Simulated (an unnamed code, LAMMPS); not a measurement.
# Site preference of a vacancy of Al in glassy 85GeO2-15Al2O3 (mol %) (86 atoms), part 2 of 4

Aim: make a vacancy of Al at several sites of glassy 85GeO2-15Al2O3 (mol %) (86 atoms), relax each, and compare their energies.

unnamed code; Kohn-Sham DFT, PBEsol, PAW (set soft_2), plane waves.

The cell: 22 Ge, 8 Al and 56 O. The quench rate of 25 K/ps is many orders above laboratory rates. The network of bonds at the start is that of the classical potential that made the cell. Sampling is at Γ alone, for a cell whose shortest periodic width is 11 Å.

So far. Step 2 (Single point at the start): The r.m.s. force at the start is 0.75 eV/Å. Step 3 (Relaxation): The relaxation converged after 15 steps, 7.08 eV below its start, with a largest force component of 0.025 eV/Å.

**4. Single point at the relaxed geometry**

One more single point at the end of the walk gives the fuller output and checks the residual forces.

input.yaml

```yaml
crystal:
  lattice:
    - [10.61135, 0.0, 0.0]
    - [0.0, 10.61135, 0.0]
    - [0.0, 0.0, 10.61135]
  atoms:
    - { symbol: Ge, position: [0.69668, 0.25873, 0.43471] }
    - { symbol: Ge, position: [0.28483, 0.46855, 0.70142] }
    - { symbol: Ge, position: [0.81224, 0.549, 0.10724] }
    - { symbol: Ge, position: [0.51096, 0.02576, 0.75864] }
    - { symbol: Ge, position: [0.0331, 0.96573, 0.21843] }
    - { symbol: Ge, position: [0.72842, 0.73973, 0.89712] }
    [... 74 atom lines left out ...]
    - { symbol: O, position: [0.38597, 0.14187, 0.00438] }
    - { symbol: O, position: [0.56931, 0.78462, 0.3118] }
    - { symbol: O, position: [0.4052, 0.58258, 0.23054] }
    - { symbol: O, position: [0.44687, 0.0284, 0.36667] }
    - { symbol: O, position: [0.19127, 0.93727, 0.9747] }
    - { symbol: O, position: [0.55315, 0.70413, 0.56485] }
kpoints:
  mp_grid: { grid: [1, 1, 1] }
hamiltonian:
  xc: pbesol
scf:
  occupations: { method: gaussian, width: 0.05 }
output:
  forces: true
  stress: true
  populations: true
  dos:
    method: { smearing: { sigma: 0.15 } }
    de: 0.1
    projected: { site_lists: { Al: [Al], Ge: [Ge], O: [O] } }
  eigenvalues: true
  write_density: true
  write_potential: true
  volumetric_format: npy
  elf: true
```

On the command line:

```sh
$ dft run input.yaml --threads 4 --pin off --max-ram 8192MiB --backend cpu --events-out ev --progress --plain --runs-dir out
```

Numbers of over 12 decimals in the logs are rounded to 6 here.

Output:

```text
[...]
Crystal: 86 atoms, lattice volume = 1194.846 Å³
Basis set: ecut = 420 eV, 23439 PW (Γ), exchange–correlation on 144×144×144 points (8 copies of the dense FFT grid, shifted against one another)
Bands: 420, of which v1, the nominal top of the filled ones, is band 334 counted from 1 (333 counted from 0)
Symmetry: 1 space group operations
[...]
k-points: 1
[...]
SCF iter   1: F=—  HF=-129197.493230 eV  |F-HF|=—  |Δ(HF+E_count)|=         —  Δρ=1.26e-2  dr2=1.54e0  ethr=1.77e-3  ⟨swp⟩=6.0  Hψ=1540  notcnv=0  defer=60
[...]
SCF iter  10: F=-129197.068605 eV  HF=-129197.068605 eV  |F-HF|=2.87e-8  |Δ(HF+E_count)|=   1.71e-7  Δρ=1.11e-6  dr2=1.94e-8  ethr=1.50e-11  ⟨swp⟩=15.0  Hψ=3027  notcnv=0
SCF 1 converged in 10 iterations: F = -129197.068605 eV  dr2 = 1.94e-8
[...]
SCF converged after 10 iterations
Free energy (F): -129197.068605 eV
[...]
Internal energy: -129197.068605 eV  (E = F + TS)
E sigma→0 (E₀):  -129197.068605 eV
Fermi energy:    5.024650 eV
[...]
--- Forces (eV/Å), atoms counted from 1 ---
  atom   1  Ge    -0.00669933    -0.00243779    -0.01358161
  atom   2  Ge    -0.00749018     0.00517112    -0.00530362
  atom   3  Ge     0.00482420     0.00491560     0.00856205
  atom   4  Ge    -0.00976829     0.00459994    -0.00098989
  atom   5  Ge     0.01433386    -0.00623452     0.01075725
  atom   6  Ge    -0.00722495    -0.02137483     0.00490599
  atom   7  Ge     0.02189042     0.01292327     0.02057795
  atom   8  Ge    -0.00243245    -0.00495348     0.00054081
  atom   9  Ge     0.00393348    -0.00199752    -0.00456020
  atom  10  Ge    -0.00973958     0.00494437     0.00358324
  atom  11  Ge     0.00381817     0.00060676     0.00893953
  atom  12  Ge     0.00108072     0.01610468     0.01394476
  atom  13  Ge    -0.00284838     0.00494749     0.01683779
  atom  14  Ge    -0.00164388    -0.00958873    -0.00163860
[...]
atom  85  O      0.00713471     0.00143524    -0.00143481
  atom  86  O     -0.00233543     0.00547536     0.01524146
  max |Σ_I F_I| component: 4.33e-5 eV/Å
--- Stress (GPa, compression-positive) ---
       -1.998010       0.030928      -1.546699
        0.030923      -2.221081      -0.810795
       -1.546704      -0.810796      -0.324561
  P = ⅓ Tr σ = -1.5146 GPa (-15.146 kbar)
--- Band table (eV) ---
[...]
--- Löwdin populations: 86 sites ---
  site symbol       q [e]
     0     Ge     12.4397
     1     Ge     12.4237
     2     Ge     12.4428
[...]
85      O      6.7677
  spilling = 0.005716 (of n_electrons = 668.000000)
```

Wall time 30 s (4 threads of Arm Neoverse V1, shared host); peak memory 1.6 GiB.

The run gave:

```
free energy                                      : -129197.0686 eV
free energy per atom                             : -1502.2915 eV/atom
SCF cycles                                       : 10
pressure                                         : -1.515 GPa
r.m.s. force component                           : 0.007 eV/Å
longest force                                    : 0.03271 eV/Å
Fermi energy                                     : 5.025 eV
gap (highest filled to lowest empty level) : 2.196 eV
spilling of the projection                       : 0.005716
```

Löwdin charges by element and coordination (they lack the spilled electrons, 0.044 e an atom on average):

| element | coordination | atoms | mean charge (e) | spread | least | most |
| --- | --- | --- | --- | --- | --- | --- |
| Al | all | 8 | 1.32 | 0.0114 | 1.30 | 1.34 |
| Al | 4 | 7 | 1.32 | 0.012 | 1.30 | 1.34 |
| Al | 5 | 1 | 1.32 | 0 | 1.32 | 1.32 |
| Ge | all | 22 | 1.56 | 0.0118 | 1.54 | 1.58 |
| O | all | 56 | -0.734 | 0.0418 | -0.879 | -0.670 |
| O | 2 | 47 | -0.735 | 0.043 | -0.879 | -0.670 |
| O | 3 | 9 | -0.734 | 0.035 | -0.796 | -0.699 |

States in the cell by windows of 1 eV, zero at the Fermi level; the larger projections on atomic orbitals stand beside the total:

```
from (eV)  to (eV)  total   O p  Ge p  Ge s
      -14      -11    0.0   0.0   0.0   0.0
      -11      -10    9.1   5.1   0.3   3.1
      -10       -9   13.1   7.5   0.6   3.7
       -9       -8   13.6   8.2   0.9   2.9
       -8       -7   14.9  10.1   1.7   1.3
       -7       -6   35.2  26.1   6.3   0.4
       -6       -5   37.9  29.4   5.4   0.3
       -5       -4   34.9  28.8   2.9   0.2
       -4       -3   58.7  53.0   2.2   0.2
       -3       -2   83.7  79.5   1.2   0.1
       -2       -1   34.4  33.1   0.3   0.0
       -1        0    0.5   0.5   0.0   0.0
        0        1    0.3   0.0   0.0   0.1
        1        2    1.7   0.3   0.0   0.8
        2        3    8.8   2.5   0.9   3.4
        3        4   13.5   3.5   1.9   4.9
        4        5   13.7   3.5   2.6   4.2
```

Between -26 and -14 eV lie 332 more states.

The levels nearest the highest filled one (over half full), pooled over k-points and spins:

```csv
level less the highest filled one (eV),occupation
-0.534,2
-0.457,2
-0.443,2
-0.314,2
-0.193,2
0,2
2.20,0
3.55,0
3.71,0
3.90,0
3.95,0
4.06,0
```

Electrostatic potential energy in the ac plane at fractional y = 0.483, with atoms of Ge and Al and O within 0.2 Å of it. With pseudopotentials it is smooth inside the atoms' cores, unlike the true potential.

Ten even steps from '0' (-34 eV) to '9' (12 eV), each cell a mean:
```
101799999999999988999999999998
101699999999998877789999999997
545899999998788644568999999998
778899999971026466557899999988
778899877750005566557899996577
888998642243357655568899950027
999998410026898876336877740028
999998410026899883001642234579
999998743346888774003510004899
999999887510376556667510014799
999999999500165445788752246899
999999999843575445789887788999
999999999999987667899999999999
999999999999999874379999999999
999999999999999972159999999999
877789999999999997689999999999
643478999999999999999999999998
522368999999999999999999999998
744578999999999999999998889998
877889988888999999999987678899
999999987668899999999874346899
999999986557899999999864236889
999999987667899999999876557899
878999998888999999999988888899
```
Columns run along a (10.6 Å; values clipped at the 3rd and 97th percentile), rows up along c (10.6 Å). Atoms in or near the plane, at fractional coordinates: Ge at (0.28, 0.70), Ge at (0.80, 0.62), Al at (0.56, 0.82), O at (0.04, 0.95), O at (0.37, 0.56), O at (0.40, 0.82), O at (0.63, 0.67), O at (0.90, 0.74).

ELF in the ac plane at fractional y = 0.483, with atoms of Ge and Al and O within 0.2 Å of it. It is the smooth field of the valence electrons, not physical close to the nuclei.

Ten even steps from '_' (0.00) to '@' (0.86), each cell a mean:
```
@@%%@@@@**____..::----::________________________________==%%
%%**%%@@**..__________..::--::..____....______....______==%%
%%%%%%**--________::**%%@@%%##::______....______________..++
--====::________..++@@@@##@@@@--________..________::----....
........::::::..::==%%##++%%@@==______....______==%%@@@@##--
::..::==++++--::..::**%%%%%%%%--..==####++::__..**@@%%##@@##
--..::++****==..____::======--..==%%@@@@%%++::::==%%####@@%%
..__::++**++--..____::::....__..**%%**++%%##--::::++##@@%%**
____..::--::::::::==**##**==::..**@@%%##%%++::____..--++++--
______________::==%%%%##@@%%++..==%%@@%%**--..____..::::..__
______________::**@@##**%%@@++____::--::....::::::::....____
______________..**@@@@@@@@##--__..::::..____..........______
______....______--**%%##++::..--##%%##**::__________________
________..________..::::..__::**@@@@@@@@##::________________
____________________________::##@@@@@@@@%%==________________
..::::::..____________________==%%@@@@@@**::________________
::------::..________::==--..__..--++++==..__________........
::::::--::::________--**##++::____..______________..----::..
::::::::::..________::++**++--________........__..::------::
....::................::----..______::====--::..::::::::::..
______..::::....::::::::..________..--++++--::::::::::....__
________........--==++==::__________::==--....::----::..____
--==--..______::++**##**==..__________..____..::----::..__..
@@@@@@**::____::++####**--..__________________........__..**
```
Columns run along a (10.6 Å), rows up along c (10.6 Å). Atoms in or near the plane, at fractional coordinates: Ge at (0.28, 0.70), Ge at (0.80, 0.62), Al at (0.56, 0.82), O at (0.04, 0.95), O at (0.37, 0.56), O at (0.40, 0.82), O at (0.63, 0.67), O at (0.90, 0.74).

Between filled and empty levels lie 2.20 eV (at Γ alone); a semilocal functional tends to put such gaps too low. In a disordered cell it changes from sample to sample, and tail or defect levels can set it. Mean Löwdin charges: Al +1.32, Ge +1.56, O -0.73 e (they miss 0.57 % of the electrons, so they add up to more than the cell's charge). The largest share in the top eV of filled states is O p (97 % of the projected weight), and in the lowest eV of empty states Ge s (44 % of the projected weight).

[end of part 2 of 4]

[Logs are printed without paths, hosts, clocks, repeated set-up lines and the standing remarks that a program may print on its own settings, such as how far it seeks lower states.]

[Hosts, paths, dates, database ids (printed as entryN), source tags and the programs' standing remarks are cut or masked in the printed files.]
